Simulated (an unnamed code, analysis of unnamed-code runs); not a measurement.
# Preparing Li2O (Fm-3m) as a host crystal

Aim: the runs on the perfect crystal Li2O (Fm-3m) that a defect calculation needs first.

Method: plane-wave PAW DFT, PBE; relaxation of the defect-free supercell from its symmetric sites, in the first sound run; inputs show where later runs differ, in the unnamed code.

## Step 1: Starting point

The cell holds 108 atoms: 72 Li and 36 O. Its edges and angles: a = 9.813 Å, b = 9.813 Å, c = 13.084 Å, α = 60.0°, β = 60.0°, γ = 60.0°.

## Step 2: Defect free supercell relaxed from its symmetric sites

This cell, the one that will hold the defects, is built from the relaxed host. Its coarser k-points can move the atoms a little, so it is relaxed from the symmetric sites, as the reference for the test of stability.

File pristine.symmetric/input.yaml:

```yaml
crystal:
  lattice:
    - [0.0, 6.9386015106, 6.9386015106]
    - [6.9386015106, 0.0, 6.9386015106]
    - [9.2514686808, 9.2514686808, 0.0]
  atoms:
    - { symbol: Li, position: [0.25, 0.25, 0.1875] }
    - { symbol: Li, position: [0.0833333333, 0.0833333333, 0.0625] }
    - { symbol: O, position: [0.0, 0.0, 0.0] }
    - { symbol: Li, position: [0.25, 0.25, 0.4375] }
    - { symbol: Li, position: [0.0833333333, 0.0833333333, 0.3125] }
    - { symbol: O, position: [0.0, 0.0, 0.25] }
    - { symbol: Li, position: [0.25, 0.25, 0.6875] }
    - { symbol: Li, position: [0.0833333333, 0.0833333333, 0.5625] }
    - { symbol: O, position: [0.0, 0.0, 0.5] }
    - { symbol: Li, position: [0.25, 0.25, 0.9375] }
    - { symbol: Li, position: [0.0833333333, 0.0833333333, 0.8125] }
    - { symbol: O, position: [0.0, 0.0, 0.75] }
    - { symbol: Li, position: [0.25, 0.5833333333, 0.1875] }
    - { symbol: Li, position: [0.0833333333, 0.4166666667, 0.0625] }
    - { symbol: O, position: [0.0, 0.3333333333, 0.0] }
    - { symbol: Li, position: [0.25, 0.5833333333, 0.4375] }
    - { symbol: Li, position: [0.0833333333, 0.4166666667, 0.3125] }
    - { symbol: O, position: [0.0, 0.3333333333, 0.25] }
    - { symbol: Li, position: [0.25, 0.5833333333, 0.6875] }
    - { symbol: Li, position: [0.0833333333, 0.4166666667, 0.5625] }
    - { symbol: O, position: [0.0, 0.3333333333, 0.5] }
    - { symbol: Li, position: [0.25, 0.5833333333, 0.9375] }
    - { symbol: Li, position: [0.0833333333, 0.4166666667, 0.8125] }
    - { symbol: O, position: [0.0, 0.3333333333, 0.75] }
    - { symbol: Li, position: [0.25, 0.9166666667, 0.1875] }
    - { symbol: Li, position: [0.0833333333, 0.75, 0.0625] }
    - { symbol: O, position: [0.0, 0.6666666667, 0.0] }
    - { symbol: Li, position: [0.25, 0.9166666667, 0.4375] }
    - { symbol: Li, position: [0.0833333333, 0.75, 0.3125] }
    - { symbol: O, position: [0.0, 0.6666666667, 0.25] }
[... 72 atom lines left out ...]
    - { symbol: Li, position: [0.9166666667, 0.9166666667, 0.6875] }
    - { symbol: Li, position: [0.75, 0.75, 0.5625] }
    - { symbol: O, position: [0.6666666667, 0.6666666667, 0.5] }
    - { symbol: Li, position: [0.9166666667, 0.9166666667, 0.9375] }
    - { symbol: Li, position: [0.75, 0.75, 0.8125] }
    - { symbol: O, position: [0.6666666667, 0.6666666667, 0.75] }
basis:
  ecutwfc: 420
  xc_grid: 2
hamiltonian:
  xc: pbe
kpoints:
  mp_grid: { grid: [1, 1, 1] }
scf:
  occupations: { method: fermi_dirac, width: 0.01 }
  max_iter: 80
output:
  forces: true
relax:
  f_tol: 0.01
  max_steps: 60
  escape_saddle: false
checkpoint:
  write: "../pristine.symmetric.run"
  compress: false
  write_wavefunctions: false
  write_every: 100000
```

Launch:

```bash
dft run input.yaml --threads 4 --pin off --max-ram 7536MiB --backend cpu --events-out ev --progress --plain --runs-dir out
```

Numbers of over 12 decimals in the logs are rounded to 6 here.

The program printed:

```text
[... repeated set-up lines and file paths are left out, and long positions are rounded to six places ...]
Engine: dft, x86_64-unknown-linux-gnu
Pseudopotentials: kind: paw
Pseudopotential: Li, paw, valence charge 3, recommended cutoff 420 eV (normal), Li.paw
Pseudopotential: O, paw, valence charge 6, recommended cutoff 420 eV (normal), O.paw
Functional definition: PBE
  parameter kappa = 0.804
  parameter beta = 0.066725
  exchange = pbe_x(kappa = kappa, mu = beta*pi^2/3)
  correlation = pbe_c(beta = beta)
Crystal: 108 atoms, lattice volume = 890.809 Å³
Basis set: ecut = 420 eV, 17457 PW (Γ), exchange–correlation on 144×144×180 points (8 copies of the dense FFT grid, shifted against one another)
Bands: 324, of which v1, the nominal top of the filled ones, is band 216 counted from 1 (215 counted from 0)
Symmetry: 144 space group operations
Space group: Fm-3m (ITA 225), of the structure as read, at distance tolerance 9.6e-5 Å
k-points: 1
Non-local potential: Li, projectors of the file, l = 0: 3, l = 1: 2, l = 2: 1
Non-local potential: O, projectors of the file, l = 0: 2, l = 1: 2, l = 2: 1
PAW form: soft (Blöchl's): semilocal exchange-correlation on the pseudo side does not see the compensation charge
PAW one-centre angular grid: Li, 110 points (default); XC on 64 Gauss nodes
PAW one-centre angular grid: O, 110 points (default); XC on 64 Gauss nodes
Initial density: superposition of atomic densities (neutral atoms: chi_scale 0, normalization atom), corrected by the library's trained network
Initial wavefunctions: pseudopotential atomic-orbital guess
Functional: x = pbe(κ = 0.804, μ = 0.219515), c = pbe(β = 0.066725)
SCF iter   1: F=—  HF=-35274.638084 eV  |F-HF|=—  |Δ(HF+E_count)|=         —  Δρ=6.81e-4  dr2=1.80e-3  ethr=1.77e-3  ⟨swp⟩=6.0  Hψ=1406  notcnv=0  defer=37
preconditioner: auto → Resta (q_TF=auto, 2.418 Å⁻¹)  ε∞=2.9  [insulator: Δε(μ)=5.233 eV  Ē_g=15.130 eV  σ=0.010 eV  W_gap=1.00  n_scr=214 (ndim 8)  ℏωp=21.1 eV  f_vac=0.000  D(μ)=0.00/eV (n_scr^D=0)  ε∞_Penn≈2.9]
SCF iter   2: F=—  HF=-35274.629745 eV  |F-HF|=—  |Δ(HF+E_count)|=   8.34e-3  Δρ=3.36e-4  dr2=3.47e-4  ethr=4.17e-7  ⟨swp⟩=2.0  Hψ=525  notcnv=0  defer=101
SCF iter   3: F=—  HF=-35274.630771 eV  |F-HF|=—  |Δ(HF+E_count)|=   1.03e-3  Δρ=4.94e-5  dr2=1.35e-5  ethr=8.03e-8  ⟨swp⟩=2.0  Hψ=374  notcnv=0  defer=101
iter 4 did not close the SCF: its close was put off for the readings that it lacked (scf_convergence_deferred on its scf_iter line)
SCF iter   4: F=-35274.630801 eV  HF=-35274.630799 eV  |F-HF|=2.16e-6  |Δ(HF+E_count)|=   2.79e-5  Δρ=1.40e-5  dr2=1.61e-6  ethr=3.12e-9  ⟨swp⟩=2.0  Hψ=328  notcnv=0  defer=101
iter 5 did not close the SCF: its close was put off for the readings that it lacked (scf_convergence_deferred on its scf_iter line)
SCF iter   5: F=-35274.630801 eV  HF=-35274.630801 eV  |F-HF|=5.99e-8  |Δ(HF+E_count)|=   2.40e-6  Δρ=2.20e-6  dr2=4.80e-8  ethr=3.72e-10  ⟨swp⟩=3.0  Hψ=520  notcnv=0  defer=101
SCF iter   6: F=-35274.630801 eV  HF=-35274.630801 eV  |F-HF|=8.15e-10  |Δ(HF+E_count)|=   6.45e-8  Δρ=4.69e-7  dr2=2.11e-9  ethr=1.11e-11  ⟨swp⟩=1.0  Hψ=652  notcnv=0
SCF 1 converged in 6 iterations: F = -35274.630801 eV  dr2 = 2.11e-9
  greatest PAW one-centre occupation: 1.000 electrons in one spin orbital (limit 2), on the Li atom at site 106 (counted from 0), in its partial waves of l = 0
relax step   1: F+E_penalty+E_count = -35274.63080144 eV  Δ(F+E_penalty+E_count) = +0.000e0 eV  max|allowed force component| = 8.094e-3 eV/Å  Δτ_max = 0.0000 Å  (6 SCF iters, dr2 threshold 2.50e-6 eV, accepted)
Initial density: handed on by an earlier stage of this run
Initial wavefunctions: those handed on with the density
iter 1 solved again at ethr=1.95e-11 eV; its pass at ethr=3.10e-3 eV (dr2=8.44e-8 eV) is discarded
SCF iter   1: F=—  HF=-35274.630688 eV  |F-HF|=—  |Δ(HF+E_count)|=         —  Δρ=4.92e-6  dr2=9.37e-8  ethr=1.95e-11  ⟨swp⟩=2.0  Hψ=1133  notcnv=0  defer=98
SCF iter   2: F=—  HF=-35274.630801 eV  |F-HF|=—  |Δ(HF+E_count)|=   1.13e-4  Δρ=3.22e-6  dr2=5.55e-8  ethr=1.95e-11  ⟨swp⟩=2.0  Hψ=984  notcnv=0
iter 3 did not close the SCF: its close was put off for the readings that it lacked (scf_convergence_deferred on its scf_iter line)
SCF iter   3: F=-35274.630801 eV  HF=-35274.630801 eV  |F-HF|=2.91e-9  |Δ(HF+E_count)|=   1.54e-9  Δρ=1.92e-6  dr2=1.87e-8  ethr=1.29e-11  ⟨swp⟩=2.0  Hψ=331  notcnv=0  defer=98
iter 4 did not close the SCF: its close was put off for the readings that it lacked (scf_convergence_deferred on its scf_iter line)
SCF iter   4: F=-35274.630801 eV  HF=-35274.630801 eV  |F-HF|=1.38e-9  |Δ(HF+E_count)|=   5.60e-9  Δρ=6.25e-7  dr2=1.57e-9  ethr=4.32e-12  ⟨swp⟩=2.0  Hψ=331  notcnv=0  defer=98
iter 5 did not close the SCF: its close was put off for the readings that it lacked (scf_convergence_deferred on its scf_iter line)
SCF iter   5: F=-35274.630801 eV  HF=-35274.630801 eV  |F-HF|=2.91e-11  |Δ(HF+E_count)|=   2.10e-9  Δρ=2.21e-8  dr2=3.23e-12  ethr=1.00e-12  ⟨swp⟩=2.0  Hψ=313  notcnv=0  defer=98
SCF iter   6: F=-35274.630801 eV  HF=-35274.630801 eV  |F-HF|=2.18e-11  |Δ(HF+E_count)|=  2.18e-11  Δρ=2.49e-8  dr2=2.71e-12  ethr=1.00e-12  ⟨swp⟩=1.0  Hψ=551  notcnv=0
SCF 2 converged in 6 iterations: F = -35274.630801 eV  dr2 = 2.71e-12
relax step   2: F+E_penalty+E_count = -35274.63080144 eV  Δ(F+E_penalty+E_count) = -7.567e-10 eV  max|allowed force component| = 8.093e-3 eV/Å  Δτ_max = 0.0000 Å  (6 SCF iters, accepted)
SCF converged after 6 iterations
Free energy (F): -35274.630801 eV
Harris-Foulkes:  -35274.630801 eV  (|F-HF|=2.18e-11)
Internal energy: -35274.630801 eV  (E = F + TS)
E sigma→0 (E₀):  -35274.630801 eV
Fermi energy:    5.536696 eV
--- Per-component energies (eV) ---
  E_band       = -6262.276854
  E_kinetic    = 8014.023597
  E_local      = -20489.359084  (includes V_loc(G=0)·N_el)
  E_nonlocal   = -651.366984
  E_hartree    = 6778.752720
  E_xc         = -3511.569297
  E_vxc        = -4493.886921  (∫ρ·V_xc dr)
  E_paw        = -7208.014279  (= ΣΔE_a)
  E_vpaw       = -2199.287216  (= ΣTr[D̂ρ^β])
  E_aug_tail   = 0.094147  (compensation charges beyond the density's cutoff)
  E_ewald      = -18207.191621
  E_smearing   = -0.000000  (= −TS)
  E_closure    = -0.000000  (closes the sum)
  Σ components = -35274.630801   (vs F -35274.630801, Δ=0.00e0)
--- Forces (eV/Å), atoms counted from 1 ---
  atom   1  Li     0.00809346     0.00809346    -0.00688904
  atom   2  Li    -0.00809346    -0.00809346     0.00688904
  atom   3  O      0.00000000    -0.00000000    -0.00000000
  atom   4  Li     0.00809346     0.00809346    -0.00688904
[...]
atom  17  Li    -0.00809346    -0.00809346     0.00688904
  atom  18  O      0.00000000    -0.00000000     0.00000000
  atom  19  Li     0.00809346     0.00809346    -0.00688904
  atom  20  Li    -0.00809346    -0.00809346     0.00688904
  atom  21  O      0.00000000     0.00000000    -0.00000000
  atom  22  Li     0.00809346     0.00809346    -0.00688904
  atom  23  Li    -0.00809346    -0.00809346     0.00688904
  atom  24  O      0.00000000     0.00000000     0.00000000
  atom  25  Li     0.00809346     0.00809346    -0.00688904
  atom  26  Li    -0.00809346    -0.00809346     0.00688904
  atom  27  O     -0.00000000     0.00000000    -0.00000000
  atom  28  Li     0.00809346     0.00809346    -0.00688904
  atom  29  Li    -0.00809346    -0.00809346     0.00688904
  atom  30  O     -0.00000000    -0.00000000    -0.00000000
  atom  31  Li     0.00809346     0.00809346    -0.00688904
  atom  32  Li    -0.00809346    -0.00809346     0.00688904
  atom  33  O      0.00000000    -0.00000000    -0.00000000
  atom  34  Li     0.00809346     0.00809346    -0.00688904
  atom  35  Li    -0.00809346    -0.00809346     0.00688904
  atom  36  O      0.00000000     0.00000000    -0.00000000
  atom  37  Li     0.00809346     0.00809346    -0.00688904
  atom  38  Li    -0.00809346    -0.00809346     0.00688904
  atom  39  O      0.00000000     0.00000000    -0.00000000
  atom  40  Li     0.00809346     0.00809346    -0.00688904
[...]
atom  97  Li     0.00809346     0.00809346    -0.00688904
  atom  98  Li    -0.00809346    -0.00809346     0.00688904
  atom  99  O      0.00000000    -0.00000000     0.00000000
  atom 100  Li     0.00809346     0.00809346    -0.00688904
  atom 101  Li    -0.00809346    -0.00809346     0.00688904
  atom 102  O      0.00000000    -0.00000000     0.00000000
  atom 103  Li     0.00809346     0.00809346    -0.00688904
  atom 104  Li    -0.00809346    -0.00809346     0.00688904
  atom 105  O      0.00000000    -0.00000000     0.00000000
  atom 106  Li     0.00809346     0.00809346    -0.00688904
  atom 107  Li    -0.00809346    -0.00809346     0.00688904
  atom 108  O     -0.00000000     0.00000000    -0.00000000
  max |Σ_I F_I| component: 2.25e-16 eV/Å
--- Relaxed structure (2 steps of the walk, 2 accepted, 0 SCFs on fresh bases) ---
  F+E_penalty+E_count = -35274.63080144 eV   max|allowed force component| = 8.093e-3 eV/Å
  atoms:
    - { symbol: Li, position: [0.25, 0.25, 0.1875] }
    - { symbol: Li, position: [0.083333, 0.083333, 0.062500] }
    - { symbol: O, position: [0.0, 0.0, 0.0] }
    - { symbol: Li, position: [0.25, 0.25, 0.437500] }
    - { symbol: Li, position: [0.083333, 0.083333, 0.3125] }
    - { symbol: O, position: [0.0, 0.0, 0.25] }
    - { symbol: Li, position: [0.25, 0.25, 0.6875] }
    - { symbol: Li, position: [0.083333, 0.083333, 0.5625] }
    - { symbol: O, position: [0.0, 0.0, 0.5] }
    - { symbol: Li, position: [0.25, 0.25, 0.9375] }
    - { symbol: Li, position: [0.083333, 0.083333, 0.8125] }
    - { symbol: O, position: [0.0, 0.0, 0.75] }
    - { symbol: Li, position: [0.25, 0.583333, 0.1875] }
    - { symbol: Li, position: [0.083333, 0.416667, 0.0625] }
    - { symbol: O, position: [0.0, 0.333333, 0.0] }
    - { symbol: Li, position: [0.25, 0.583333, 0.437500] }
    - { symbol: Li, position: [0.083333, 0.416667, 0.312500] }
    - { symbol: O, position: [2.7755575615628914e-17, 0.333333, 0.250000] }
    - { symbol: Li, position: [0.25, 0.583333, 0.6875] }
    - { symbol: Li, position: [0.083333, 0.416667, 0.5625] }
    - { symbol: O, position: [2.7755575615628914e-17, 0.333333, 0.5] }
    - { symbol: Li, position: [0.250000, 0.583333, 0.9375] }
    - { symbol: Li, position: [0.083333, 0.416667, 0.812500] }
    - { symbol: O, position: [2.7755575615628914e-17, 0.333333, 0.750000] }
    - { symbol: Li, position: [0.25, 0.916667, 0.1875] }
    - { symbol: Li, position: [0.083333, 0.75, 0.0625] }
    - { symbol: O, position: [0.0, 0.666667, 0.0] }
    - { symbol: Li, position: [0.25, 0.916667, 0.437500] }
    - { symbol: Li, position: [0.083333, 0.75, 0.312500] }
    - { symbol: O, position: [0.0, 0.666667, 0.250000] }
    - { symbol: Li, position: [0.250000, 0.916667, 0.6875] }
    - { symbol: Li, position: [0.083333, 0.750000, 0.5625] }
    - { symbol: O, position: [5.551115123125783e-17, 0.666667, 0.500000] }
    - { symbol: Li, position: [0.25, 0.916667, 0.9375] }
    - { symbol: Li, position: [0.083333, 0.750000, 0.8125] }
    - { symbol: O, position: [5.551115123125783e-17, 0.666667, 0.75] }
    - { symbol: Li, position: [0.583333, 0.25, 0.1875] }
    - { symbol: Li, position: [0.416667, 0.083333, 0.0625] }
    - { symbol: O, position: [0.333333, 0.0, 0.0] }
    - { symbol: Li, position: [0.583333, 0.25, 0.437500] }
    - { symbol: Li, position: [0.416667, 0.083333, 0.312500] }
    - { symbol: O, position: [0.333333, 2.7755575615628914e-17, 0.250000] }
    - { symbol: Li, position: [0.583333, 0.25, 0.6875] }
    - { symbol: Li, position: [0.416667, 0.083333, 0.5625] }
    - { symbol: O, position: [0.333333, 2.7755575615628914e-17, 0.5] }
    - { symbol: Li, position: [0.583333, 0.250000, 0.9375] }
    - { symbol: Li, position: [0.416667, 0.083333, 0.812500] }
    - { symbol: O, position: [0.333333, 2.7755575615628914e-17, 0.750000] }
    - { symbol: Li, position: [0.583333, 0.583333, 0.1875] }
    - { symbol: Li, position: [0.416667, 0.416667, 0.062500] }
    - { symbol: O, position: [0.333333, 0.333333, 0.0] }
    - { symbol: Li, position: [0.583333, 0.583333, 0.437500] }
    - { symbol: Li, position: [0.416667, 0.416667, 0.312500] }
    - { symbol: O, position: [0.333333, 0.333333, 0.250000] }
    - { symbol: Li, position: [0.583333, 0.583333, 0.687500] }
    - { symbol: Li, position: [0.416667, 0.416667, 0.5625] }
    - { symbol: O, position: [0.333333, 0.333333, 0.5] }
    - { symbol: Li, position: [0.583333, 0.583333, 0.937500] }
    - { symbol: Li, position: [0.416667, 0.416667, 0.812500] }
    - { symbol: O, position: [0.333333, 0.333333, 0.750000] }
[...]
- { symbol: O, position: [0.333333, 0.666667, -5.551115123125783e-17] }
[...]
- { symbol: O, position: [0.333333, 0.666667, 0.250000] }
[...]
- { symbol: O, position: [0.333333, 0.666667, 0.500000] }
[...]
- { symbol: O, position: [0.333333, 0.666667, 0.750000] }
[...]
- { symbol: O, position: [0.666667, 0.0, 0.0] }
[...]
- { symbol: O, position: [0.666667, 0.0, 0.250000] }
[...]
- { symbol: O, position: [0.666667, 5.551115123125783e-17, 0.500000] }
[...]
- { symbol: O, position: [0.666667, 5.551115123125783e-17, 0.75] }
[...]
- { symbol: O, position: [0.666667, 0.333333, -5.551115123125783e-17] }
[...]
- { symbol: O, position: [0.666667, 0.333333, 0.250000] }
    - { symbol: Li, position: [0.916667, 0.583333, 0.687500] }
    - { symbol: Li, position: [0.750000, 0.416667, 0.5625] }
    - { symbol: O, position: [0.666667, 0.333333, 0.500000] }
    - { symbol: Li, position: [0.916667, 0.583333, 0.937500] }
    - { symbol: Li, position: [0.750000, 0.416667, 0.812500] }
    - { symbol: O, position: [0.666667, 0.333333, 0.750000] }
    - { symbol: Li, position: [0.916667, 0.916667, 0.1875] }
    - { symbol: Li, position: [0.75, 0.75, 0.0625] }
    - { symbol: O, position: [0.666667, 0.666667, 0.0] }
    - { symbol: Li, position: [0.916667, 0.916667, 0.437500] }
    - { symbol: Li, position: [0.75, 0.75, 0.312500] }
    - { symbol: O, position: [0.666667, 0.666667, 0.250000] }
    - { symbol: Li, position: [0.916667, 0.916667, 0.6875] }
    - { symbol: Li, position: [0.75, 0.75, 0.562500] }
    - { symbol: O, position: [0.666667, 0.666667, 0.500000] }
    - { symbol: Li, position: [0.916667, 0.916667, 0.9375] }
    - { symbol: Li, position: [0.75, 0.75, 0.812500] }
    - { symbol: O, position: [0.666667, 0.666667, 0.750000] }
```

It took 6.4 s on 4 threads of Intel Xeon Platinum 8488C (Sapphire Rapids), shared host; peak memory 1.2 GiB.

No atom moved by 0.005 Å in the relaxation.

(Continued in part 2 of 2.)

[Logs are printed without paths, hosts, clocks, repeated set-up lines and the standing remarks that a program may print on its own settings, such as how far it seeks lower states.]

[Hosts, paths, dates, database ids (printed as entryN), source tags and the programs' standing remarks are cut or masked in the printed files.]

[Runs of the host that timed out are not shown.]

[For some hosts the program warned that the k-mesh of the response run may be too coarse for force constants and the static dielectric constant; such warnings are not always shown.]
